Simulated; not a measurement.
# BiCl3 (model cell, started as ReO3 type): following an unstable mode

Aim: this structure of BiCl3 (model cell, started as ReO3 type) is to be tested for unstable modes, and one is followed downhill.

Program: an electronic-structure code. Level of theory: DFT PBE, scalar-relativistic, plane waves, PAW. Results are calculated unless marked as measured.

The structure was built from a prototype and need not be the compound's stable phase.

## 1. The structure

Symmetry: Pm-3m, No. 221, cubic system. The conventional cell has a = 5.445 Å, b = 5.445 Å, c = 5.445 Å, α = 90.00°, β = 90.00°, γ = 90.00°. Nearest to Bi lie 6 Cl at 2.72 Å. Cl has 2 Bi at 2.72 Å nearest. Farther neighbours and most contacts between anions are not listed.

Structure file:

```cif
data_structure
_symmetry_space_group_name_H-M 'P 1'
_symmetry_Int_Tables_number 1
_cell_length_a 5.4453
_cell_length_b 5.4453
_cell_length_c 5.4453
_cell_angle_alpha 90.000
_cell_angle_beta 90.000
_cell_angle_gamma 90.000
_cell_volume 161.46
loop_
_atom_site_label
_atom_site_type_symbol
_atom_site_fract_x
_atom_site_fract_y
_atom_site_fract_z
_atom_site_occupancy
Bi1 Bi 0.00000 0.00000 0.00000 1
Cl2 Cl 0.50000 0.00000 0.00000 1
Cl3 Cl 0.00000 0.50000 0.00000 1
Cl4 Cl 0.00000 0.00000 0.50000 1
```

## 2. Response at finite wavevector

The cell comes from relaxations at this level that are not shown. Stability and thermal properties need the whole zone. Linear response on a 2×2×2 q mesh gives force constants as far as a supercell of that size would, and the tensors from the zone-centre run are typed in so that the long-range dipole term is interpolated apart.

File input.yaml:

```yaml
crystal:
  lattice:
    - [5.4453001121, 0.0, 0.0]
    - [0.0, 5.4453001121, 0.0]
    - [0.0, 0.0, 5.4453001121]
  atoms:
    - { symbol: Bi, position: [0.0, 0.0, 0.0] }
    - { symbol: Cl, position: [0.5, 0.0, 0.0] }
    - { symbol: Cl, position: [0.0, 0.5, 0.0] }
    - { symbol: Cl, position: [0.0, 0.0, 0.5] }
kpoints:
  mp_grid: { grid: [4, 4, 4] }
hamiltonian:
  xc: pbe
scf:
  occupations: { method: fixed }
output:
  eigenvalues: true
phonons:
  method: dfpt
  qmesh: [2, 2, 2]
  temperatures: { t_max: 1000, t_step: 50 }
  qpath:
    path:
      - [[0.0, 0.0, 0.0], [0.0, 0.5, 0.0], [0.5, 0.5, 0.0], [0.0, 0.0, 0.0], [0.5, 0.5, 0.5], [0.0, 0.5, 0.0]]
      - [[0.5, 0.5, 0.5], [0.5, 0.5, 0.0]]
    npoints: 10
  non_analytic_term:
    high_frequency_dielectric_tensor: [[5.2808, 0.0, 0.0], [0.0, 5.2808, 0.0], [0.0, 0.0, 5.2808]]
    born_effective_charges:
      - { species: Bi, tensor: [[6.6036, 0.0, 0.0], [0.0, 6.6036, 0.0], [0.0, 0.0, 6.6036]] }
      - { species: Cl, tensor: [[-5.8668, 0.0, 0.0], [0.0, -0.3684, 0.0], [0.0, 0.0, -0.3684]] }
      - { species: Cl, tensor: [[-0.3684, 0.0, 0.0], [0.0, -5.8668, 0.0], [0.0, 0.0, -0.3684]] }
      - { species: Cl, tensor: [[-0.3684, 0.0, 0.0], [0.0, -0.3684, 0.0], [0.0, 0.0, -5.8668]] }
    source: "zone-centre run at this cell"
```

Launch:

```bash
$ dft run input.yaml --threads 4 --pin off --max-ram 7168MiB --backend cpu --events-out ev --progress --plain --runs-dir out
```

Numbers of over 12 decimals in the logs are rounded to 6 here.

What it wrote:

```text
Engine: dft, aarch64-unknown-linux-gnu
Pseudopotentials: kind: paw
Pseudopotential: Bi, paw, valence charge 15, recommended cutoff 420 eV (normal), Bi.paw
Pseudopotential: Cl, paw, valence charge 7, recommended cutoff 420 eV (normal), Cl.paw
Functional definition: PBE
  parameter kappa = 0.804
  parameter beta = 0.066725
  exchange = pbe_x(kappa = kappa, mu = beta*pi^2/3)
  correlation = pbe_c(beta = beta)
Crystal: 4 atoms, lattice volume = 161.460 Å³
Basis set: ecut = 420 eV, 3119 PW (Γ), exchange–correlation on 80×80×80 points (8 copies of the dense FFT grid, shifted against one another)
Bands: 22, of which v1, the nominal top of the filled ones, is band 18 counted from 1 (17 counted from 0)
Symmetry: 48 space group operations
k-points: 10 of 64
Non-local potential: Bi, projectors of the file, l = 0: 2, l = 1: 2, l = 2: 2, l = 3: 2
Non-local potential: Cl, projectors of the file, l = 0: 2, l = 1: 2, l = 2: 2
PAW form: soft (Blöchl's): semilocal exchange-correlation on the pseudo side does not see the compensation charge
PAW one-centre angular grid: Bi, 590 points (default); XC on 64 Gauss nodes
PAW one-centre angular grid: Cl, 110 points (default); XC on 64 Gauss nodes
Initial density: superposition of atomic densities (neutral atoms: chi_scale 0, normalization atom), corrected by the library's trained network
Initial wavefunctions: pseudopotential atomic-orbital guess
Functional: x = pbe(κ = 0.804, μ = 0.219515), c = pbe(β = 0.066725)
SCF iter   1: F=—  HF=-15638.665288 eV  |F-HF|=—  |Δ(HF+E_count)|=         —  Δρ=1.53e-3  dr2=1.14e-2  ethr=1.77e-3  ⟨swp⟩=5.2  Hψ=973  notcnv=0  defer=15
preconditioner: auto → Resta (q_TF=auto, 2.125 Å⁻¹)  ε∞=3.2  [insulator: Δε(μ)=1.310 eV  Ē_g=10.083 eV  n_scr=26 (ndim 8)  ℏωp=14.9 eV  f_vac=0.301  ε∞_Penn≈3.2  vacuum switching on, ρ_ref=7.4e-3 e/Å³]
SCF iter   2: F=—  HF=-15638.665173 eV  |F-HF|=—  |Δ(HF+E_count)|=   1.15e-4  Δρ=7.32e-4  dr2=2.67e-3  ethr=3.15e-5  ⟨swp⟩=3.0  Hψ=458  notcnv=0  defer=15
SCF iter   3: F=—  HF=-15638.666407 eV  |F-HF|=—  |Δ(HF+E_count)|=   1.23e-3  Δρ=2.43e-4  dr2=2.75e-4  ethr=7.42e-6  ⟨swp⟩=2.8  Hψ=368  notcnv=0  defer=15
SCF iter   4: F=—  HF=-15638.666322 eV  |F-HF|=—  |Δ(HF+E_count)|=   8.45e-5  Δρ=7.19e-5  dr2=1.07e-5  ethr=7.64e-7  ⟨swp⟩=2.9  Hψ=401  notcnv=0  defer=15
SCF iter   5: F=—  HF=-15638.666315 eV  |F-HF|=—  |Δ(HF+E_count)|=   7.13e-6  Δρ=1.30e-5  dr2=4.73e-7  ethr=2.97e-8  ⟨swp⟩=2.3  Hψ=300  notcnv=0  defer=14
SCF iter   6: F=—  HF=-15638.666309 eV  |F-HF|=—  |Δ(HF+E_count)|=   6.11e-6  Δρ=2.97e-6  dr2=1.11e-8  ethr=1.31e-9  ⟨swp⟩=2.0  Hψ=395  notcnv=0  defer=12
SCF iter   7: F=—  HF=-15638.666309 eV  |F-HF|=—  |Δ(HF+E_count)|=   8.59e-9  Δρ=6.58e-7  dr2=7.05e-10  ethr=3.07e-11  ⟨swp⟩=2.0  Hψ=400  notcnv=0  defer=12
SCF iter   8: F=—  HF=-15638.666309 eV  |F-HF|=—  |Δ(HF+E_count)|=  1.53e-10  Δρ=1.09e-7  dr2=2.54e-11  ethr=1.96e-12  ⟨swp⟩=2.0  Hψ=400  notcnv=0  defer=12
SCF iter   9: F=-15638.666309 eV  HF=-15638.666309 eV  |F-HF|=7.28e-12  |Δ(HF+E_count)|=  1.09e-11  Δρ=9.01e-9  dr2=1.03e-13  ethr=1.00e-12  ⟨swp⟩=10.8  Hψ=1488  notcnv=0
SCF 1 converged in 9 iterations: F = -15638.666309 eV  dr2 = 1.03e-13
  greatest PAW one-centre occupation: 0.991 electrons in one spin orbital (limit 2), on the Bi atom at site 0 (counted from 0), in its partial waves of l = 2
NSCF: frozen V_eff on 10 k-points
NSCF: frozen V_eff on 27 k-points
DFPT response loops at q = (0, 0, 0) (fractional): preconditioner auto → none (the input reference at scf.mixing.eps_inf says where Resta's filter doesn't serve); β = 0.50; Broyden in place of MSR1
NSCF: frozen V_eff on 54 k-points
DFPT response loops at q = (0, 0, -0.5) (fractional): mixed as the last ones told, above
NSCF: frozen V_eff on 54 k-points
DFPT response loops at q = (0, -0.5, -0.5) (fractional): mixed as the last ones told, above
NSCF: frozen V_eff on 54 k-points
DFPT response loops at q = (-0.5, -0.5, -0.5) (fractional): mixed as the last ones told, above
SCF converged after 9 iterations
Free energy (F): -15638.666309 eV
Harris-Foulkes:  -15638.666309 eV  (|F-HF|=7.28e-12)
Internal energy: -15638.666309 eV  (E = F + TS)
E sigma→0 (E₀):  -15638.666309 eV
Fermi energy:    0.563927 eV
--- Per-component energies (eV) ---
  E_band       = -353.951448
  E_kinetic    = 780.755504
  E_local      = -3510.196349  (includes V_loc(G=0)·N_el)
  E_nonlocal   = 649.272444
  E_hartree    = 1255.864343
  E_xc         = -471.941842
  E_vxc        = -508.838624  (∫ρ·V_xc dr)
  E_paw        = -12640.508575  (= ΣΔE_a)
  E_vpaw       = -276.672971  (= ΣTr[D̂ρ^β])
  E_aug_tail   = -0.000144  (compensation charges beyond the density's cutoff)
  E_ewald      = -1701.911690
  E_smearing   = -0.000000  (= −TS)
  E_closure    = -0.000000  (closes the sum)
  Σ components = -15638.666309   (vs F -15638.666309, Δ=0.00e0)
--- Band table (eV; the first three rows and the last of 10) ---
  k-point 0: bands = [... 14 lower, -0.9445, -0.8968, -0.8968, -0.8968, 6.1039, 6.5240, 6.5240, 6.5240]
  k-point 1: bands = [... 14 lower, -0.9902, -0.9323, -0.9156, -0.9156, 4.7441, 6.1988, 6.1988, 6.5984]
  k-point 2: bands = [... 14 lower, -0.9672, -0.9448, -0.9160, -0.9160, 2.8725, 5.9900, 5.9900, 7.6647]
  k-point 9: bands = [... 14 lower, -0.4286, -0.4286, -0.4286, 0.5639, 1.8304, 1.8304, 1.8304, 7.4442]
--- Phonons (Γ-DFPT): 3 representative perturbations + reference (Σ response iterations 9) ---
  ASR residual: 3.503e-5 → 0.000e0 eV/Å²; symmetrization residual: 1.068e-5 eV/Å²
  ASR residual per site (eV/Å²): 2.51e-5 3.50e-5 3.50e-5 3.50e-5
  Γ frequencies (cm⁻¹): -96.94 -96.94 -96.94 0.00 0.00 0.00 2.59 2.59 2.59 39.40 39.40 39.40
--- Phonons (arbitrary-q DFPT): 4 irreducible q on the 2×2×2 mesh ---
  q = [0.0000, 0.0000, 0.0000] (star 1, of the zone-centre solve; hermiticity 1.35e-5, symmetrization 9.37e-12): -96.94 -96.94 -96.94 -0.00 0.00 0.00 2.59 2.59 2.59 39.40 39.40 39.40
  q = [0.0000, 0.0000, -0.5000] (star 3, 7 solved perturbations in 171 linear systems a pass and spin channel, the states on 27 of 64 k-point pairs; hermiticity 3.10e-6, symmetrization 8.28e-13): -93.86 -93.86 16.60 16.60 28.97 38.01 38.01 40.97 40.97 44.02 118.19 272.45
  q = [0.0000, -0.5000, -0.5000] (star 3, 7 solved perturbations in 171 linear systems a pass and spin channel, the states on 27 of 64 k-point pairs; hermiticity 2.58e-6, symmetrization 8.72e-14): -90.60 -42.84 36.47 36.47 40.26 40.26 40.36 75.37 117.14 117.14 213.81 285.33
  q = [-0.5000, -0.5000, -0.5000] (star 1, 3 solved perturbations in 63 linear systems a pass and spin channel, the states on 27 of 64 k-point pairs; hermiticity 2.78e-13, symmetrization 5.78e-13): -42.98 -42.98 -42.98 74.06 74.06 74.06 118.28 118.28 118.28 212.41 212.41 295.56
  sum rule: each row above includes the acoustic sum rule's correction from the zone centre's row sums; it moved no ω² by more than (0.52 cm⁻¹)²
  mesh force constants: q→R imaginary residual 5.36e-47; ASR residual 3.503e-5 → 0.000e0 eV/Å²; symmetrization residual 4.441e-15 eV/Å²
  interpolated dispersion: 63 rows × 12 modes
  density of states and harmonic sums: on the 12×12×12 q-mesh, interpolated from the force constants of a 2×2×2 supercell (with the dipole–dipole term of supplied tensors)
  largest difference from the sums on the solved wave vectors: F 1.61e-1 eV, S 1.61e-4 and C_V 3.23e-5 eV/K
  zero-point energy: 0.053069 eV/cell   skipped modes (ω ≤ 0): 221, of them read as no rigid motion or as one in doubt: 218 (2.628e0 modes/cell left out, lowest -96.94 cm⁻¹)   left out of the sums: 2.19e-1 of the cell's modes: C_V's classical limit lies that fraction below 3 k_B per atom; for a crystal, a wire or a layer, F and S can be off by more, and a phonons.interpolated_qmesh denser along its periods is the remedy for the sampling
```

It took 40 s on 4 threads of Arm Neoverse V2, shared host; peak memory 0.72 GiB; 2.5 min of CPU time.

A gap read on the k-mesh alone can miss the band edges.

This step gave:

| Property | Result |
| --- | --- |
| gap on the k-mesh | 1.266 eV |
| volume per atom | 40.37 Å³ |
| sum-rule residual before enforcement | 3.50e-5 eV/Å² |
| lowest frequency on the path | -96.94 cm⁻¹ |
| point group | m-3m |
| highest frequency on the path or at a solved wavevector | 295.6 cm⁻¹ |
| highest optical mode at the zone centre (no LO-TO term) | 39.4 cm⁻¹ |
| lowest optical zone-centre mode | -96.94 cm⁻¹ |
| lowest mode on the q mesh (acoustic modes at Γ apart) | -96.94 cm⁻¹ |

Frequencies (cm⁻¹) solved at each irreducible wavevector; negative means imaginary. Frequencies by wavevector, by row:

| q in reciprocal lattice units | star | mode 1 | mode 2 | mode 3 | mode 4 | mode 10 | mode 11 | mode 12 |
| --- | --- | --- | --- | --- | --- | --- | --- | --- |
| 0 0 0 | 1 | -96.9 | -96.9 | -96.9 | 0 | 39.4 | 39.4 | 39.4 |
| 0 0 -0.5 | 3 | -93.9 | -93.9 | 16.6 | 16.6 | 44 | 118.2 | 272.4 |
| 0 -0.5 -0.5 | 3 | -90.6 | -42.8 | 36.5 | 36.5 | 117.1 | 213.8 | 285.3 |
| -0.5 -0.5 -0.5 | 1 | -43 | -43 | -43 | 74.1 | 212.4 | 212.4 | 295.6 |

Interpolated from a 2×2×2 q mesh, with the LO-TO term (at Γ the limit along the path; where Γ stands inside the path, tables give the limit on arrival). Phonon branches along the path, in cm⁻¹:

| point | branch 1 | branch 2 | branch 3 | branch 4 | branch 9 | branch 10 | branch 11 | branch 12 |
| --- | --- | --- | --- | --- | --- | --- | --- | --- |
| Γ | -97 | -97 | 0 | 0 | 33 | 39 | 39 | 244 |
| halfway | -95 | -95 | 12 | 12 | 41 | 41 | 87 | 258 |
| X | -94 | -94 | 17 | 17 | 41 | 44 | 118 | 272 |
| halfway | -92 | -31 | 28 | 29 | 71 | 116 | 156 | 273 |
| M | -91 | -43 | 36 | 36 | 117 | 117 | 214 | 285 |
| halfway | -94 | -26 | 25 | 26 | 56 | 88 | 138 | 252 |
| Γ | -97 | -97 | 0 | 0 | 33 | 39 | 39 | 244 |
| halfway | -27 | -24 | -24 | 54 | 88 | 141 | 141 | 250 |
| R | -43 | -43 | -43 | 74 | 118 | 212 | 212 | 296 |
| halfway | -33 | -28 | -24 | 56 | 117 | 144 | 166 | 274 |
| X | -94 | -94 | 17 | 17 | 41 | 44 | 118 | 272 |
| jump to R | -43 | -43 | -43 | 74 | 118 | 212 | 212 | 296 |
| halfway | -43 | -31 | -31 | 65 | 118 | 153 | 213 | 286 |
| M | -91 | -43 | 36 | 36 | 117 | 117 | 214 | 285 |

Symmetry leaves 4 wavevectors to solve. The lowest mode among them, the acoustic zeros apart, lies at Γ and is imaginary, 96.9i cm⁻¹, so the energy falls along it.

## 3. The mode frozen in, largest atomic shift 0 Å

The mode followed lies at q = (0, 0, -0.5) with frequency 93.9i cm⁻¹ and is 2-fold degenerate, one of the unstable modes though not the softest. At small amplitude the distorted cell has space group no. 11 by a symmetry search on the positions. The undistorted cell that holds it gives the zero of energy on the same k mesh.

System of this step: BiCl3 (model cell, started as ReO3 type). Symmetry: Pm-3m, No. 221, cubic system. The conventional cell has a = 5.445 Å, b = 5.445 Å, c = 5.445 Å, α = 90.00°, β = 90.00°, γ = 90.00°. Nearest to Bi lie 6 Cl at 2.72 Å. Nearest to Cl lie 2 Bi at 2.72 Å. Nearest to Cl lie 2 Bi at 2.72 Å. Farther neighbours and most contacts between anions are not listed.

File input.yaml:

```yaml
crystal:
  lattice:
    - [5.4453001121, 0.0, 0.0]
    - [0.0, 5.4453001121, 0.0]
    - [0.0, 0.0, 10.8906002242]
  atoms:
    - { symbol: Bi, position: [0.0, 0.0, 0.0] }
    - { symbol: Bi, position: [0.0, 0.0, 0.5] }
    - { symbol: Cl, position: [0.5, 0.0, 0.0] }
    - { symbol: Cl, position: [0.5, 0.0, 0.5] }
    - { symbol: Cl, position: [0.0, 0.5, 0.0] }
    - { symbol: Cl, position: [0.0, 0.5, 0.5] }
    - { symbol: Cl, position: [0.0, 0.0, 0.25] }
    - { symbol: Cl, position: [0.0, 0.0, 0.75] }
kpoints:
  mp_grid: { grid: [6, 6, 4] }
hamiltonian:
  xc: pbe
scf:
  occupations: { method: gaussian, width: 0.02 }
output:
  forces: true
  stress: true
  eigenvalues: true
```

What it wrote:

```text
[...]
Crystal: 8 atoms, lattice volume = 322.920 Å³
Basis set: ecut = 420 eV, 6297 PW (Γ), exchange–correlation on 80×80×150 points (8 copies of the dense FFT grid, shifted against one another)
Bands: 44, of which v1, the nominal top of the filled ones, is band 36 counted from 1 (35 counted from 0)
Symmetry: 32 space group operations
[...]
k-points: 30 of 144
[...]
k-point 0: bands = [... 32 lower, -0.9236, -0.9057, -0.9057, -0.9040, 2.8795, 5.9924, 5.9924, 6.1016, ... 3 higher]
  k-point 1: bands = [... 32 lower, -0.9239, -0.9156, -0.9156, -0.9145, 3.4860, 5.9387, 6.0468, 6.0468, ... 3 higher]
  k-point 2: bands = [... 32 lower, -0.9232, -0.9232, -0.9232, -0.9232, 4.7478, 4.7478, 6.2017, 6.2017, ... 3 higher]
  k-point 29: bands = [... 32 lower, -0.4380, -0.4380, -0.0721, -0.0721, 2.1285, 2.1285, 2.1285, 2.1285, ... 3 higher]
[key lines of the parts left out:]
SCF converged after 6 iterations
Free energy (F): -31277.430040 eV
Fermi energy:    1.198440 eV
P = ⅓ Tr σ = -0.1457 GPa (-1.457 kbar)
```

Wall time 4.2 s (4 threads); peak memory 0.84 GiB; 16 s of CPU time.

This step gave:

* pressure: -0.1457 GPa
* gap on the k-mesh: 1.280 eV
* energy from the undistorted cell: 0 meV/atom

At this level the gap is 1.28 eV on the k-mesh of the self-consistent run, which can miss the band edges.

## 4. The mode frozen in, largest atomic shift 0.08 Å

The atoms are moved along the unstable eigenvector, the largest shift by 0.08 Å, with the cell fixed.

input.yaml, the sections that differ from step 3:

```yaml
crystal:
  lattice:
    - [5.4453001121, 0.0, 0.0]
    - [0.0, 5.4453001121, 0.0]
    - [0.0, 0.0, 10.8906002242]
  atoms:
    - { symbol: Bi, position: [-0.0022219143, -0.0035611026, 0.0] }
    - { symbol: Bi, position: [0.0022219143, 0.0035611026, 0.5] }
    - { symbol: Cl, position: [0.5090733969, 0.0033502381, 0.0] }
    - { symbol: Cl, position: [0.4909266031, -0.0033502381, 0.5] }
    - { symbol: Cl, position: [0.0020903475, 0.5145420987, 0.0] }
    - { symbol: Cl, position: [-0.0020903475, 0.4854579013, 0.5] }
    - { symbol: Cl, position: [0.0, 0.0, 0.25] }
    - { symbol: Cl, position: [0.0, 0.0, 0.75] }
# kpoints, hamiltonian, scf, output: as in step 3
```

What it wrote:

```text
[...]
Crystal: 8 atoms, lattice volume = 322.920 Å³
Basis set: ecut = 420 eV, 6297 PW (Γ), exchange–correlation on 80×80×150 points (8 copies of the dense FFT grid, shifted against one another)
Bands: 44, of which v1, the nominal top of the filled ones, is band 36 counted from 1 (35 counted from 0)
Symmetry: 4 space group operations
[...]
k-points: 60 of 144
[...]
k-point 0: bands = [... 32 lower, -0.9171, -0.9023, -0.9013, -0.8822, 2.9023, 6.0142, 6.0375, 6.0977, ... 3 higher]
  k-point 1: bands = [... 32 lower, -0.9289, -0.9251, -0.9114, -0.9106, 3.5079, 5.9505, 6.0707, 6.0937, ... 3 higher]
  k-point 2: bands = [... 32 lower, -0.9347, -0.9347, -0.9218, -0.9218, 4.7676, 4.7676, 6.2232, 6.2232, ... 3 higher]
  k-point 59: bands = [... 32 lower, -0.4571, -0.4571, -0.0852, -0.0852, 2.1807, 2.1807, 2.2150, 2.2150, ... 3 higher]
[key lines of the parts left out:]
SCF converged after 6 iterations
Free energy (F): -31277.436514 eV
Fermi energy:    1.214279 eV
P = ⅓ Tr σ = 0.0466 GPa (0.466 kbar)
```

Wall time 8.9 s (4 threads); peak memory 1 GiB; 35 s of CPU time.

This step gave:

- pressure: 0.04656 GPa
- gap on the k-mesh: 1.314 eV
- energy from the undistorted cell: -0.809 meV/atom

The energy, extrapolated to zero smearing, is -0.81 meV/atom against the undistorted cell.

The run ends at a pressure of 0.05 GPa, with forces up to 0.071 eV/Å.

## 5. Energy along the mode, all amplitudes (two of the runs are shown above)

An imaginary frequency means negative curvature, so the energy should fall and then rise again as anharmonic terms take over.

This step gave:

```
depth at the lowest point sampled  : 0.809 meV/atom
largest atomic shift at that point : 0.08 Å
```

Energy from the parent against largest atomic shift:

| largest atomic shift (Å) | energy from the parent (meV/atom) |
| --- | --- |
| 0.0000 | 0 |
| 0.0400 | -0.263 |
| 0.0800 | -0.809 |
| 0.1400 | -0.518 |
| 0.2200 | 8.55 |

Displacement at unit largest shift by atom:

| atom | x (Å) | y (Å) | z (Å) | size |
| --- | --- | --- | --- | --- |
| Bi1 | -0.15 | -0.24 | 0.00 | 0.29 |
| Bi2 | 0.15 | 0.24 | 0.00 | 0.29 |
| Cl3 | 0.62 | 0.23 | 0.00 | 0.66 |
| Cl4 | -0.62 | -0.23 | 0.00 | 0.66 |
| Cl5 | 0.14 | 0.99 | 0.00 | 1.00 |
| Cl6 | -0.14 | -0.99 | 0.00 | 1.00 |
| Cl7 | 0.00 | 0.00 | 0.00 | 0.00 |
| Cl8 | 0.00 | 0.00 | 0.00 | 0.00 |

The lowest of the steps tried is at 0.08 Å, 0.809 meV/atom below the parent; the bottom of the well need not coincide with a step.

[end of part 1 of 2]

[Logs are printed without paths, hosts, clocks, repeated set-up lines and the standing remarks that a program may print on its own settings, such as how far it seeks lower states.]

[Hosts, paths, dates, database ids (printed as entryN), source tags and the programs' standing remarks are cut or masked in the printed files.]
